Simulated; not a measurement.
Entries from a set of simulations; values are calculated unless marked as measured.

```json
{"subject": "A hypothetical structure for MgMn2Al2", "lattice_ang": [[-1.9322, 1.9322, 5.7477], [1.9322, -1.9322, 5.7477], [1.9322, 1.9322, -5.7477]], "atoms": [["Mn", 0.75, 0.25, 0.5], ["Mn", 0.25, 0.75, 0.5], ["Al", 0.6109, 0.6109, 1.0], ["Al", 0.3891, 0.3891, 0.0], ["Mg", 0.0, 0.0, 0.0]], "method": "DFT, PBE, plane-wave PAW, default files, scalar-relativistic, ferromagnetic start, cell and ions relaxed at zero pressure (and 1 further level or step)", "program": "unnamed code", "settings_of_one_run": "cutoff 420 eV, 9×9×9 k-mesh, Fermi-Dirac occupations, smearing width 0.05 eV, collinear spin, starting moments 4 4 0 0 0 μB", "cost": "2 runs, 87 s in all on 4 threads of Arm Neoverse V1, shared host (the runs of this entry)", "notes": "The run is spin-polarised, with a total moment of 5.50 μB a cell (absolute 6.17). Bands cross the Fermi level, so it is a metal or semimetal at this level.", "results": {"space_group_relaxed": "I4/mmm", "conventional_cell": "a = 3.864, b = 3.864, c = 11.495 Å; α = 90.0°, β = 90.0°, γ = 90.0°", "volume_per_atom": "17.17 Å³ (guess 15.60)", "total_moment": "5.50 μB in the cell of 5 atoms"}}
```

[Logs are printed without paths, hosts, clocks, repeated set-up lines and the standing remarks that a program may print on its own settings, such as how far it seeks lower states.]

[Hosts, paths, dates, database ids (printed as entryN), source tags and the programs' standing remarks are cut or masked in the printed files.]
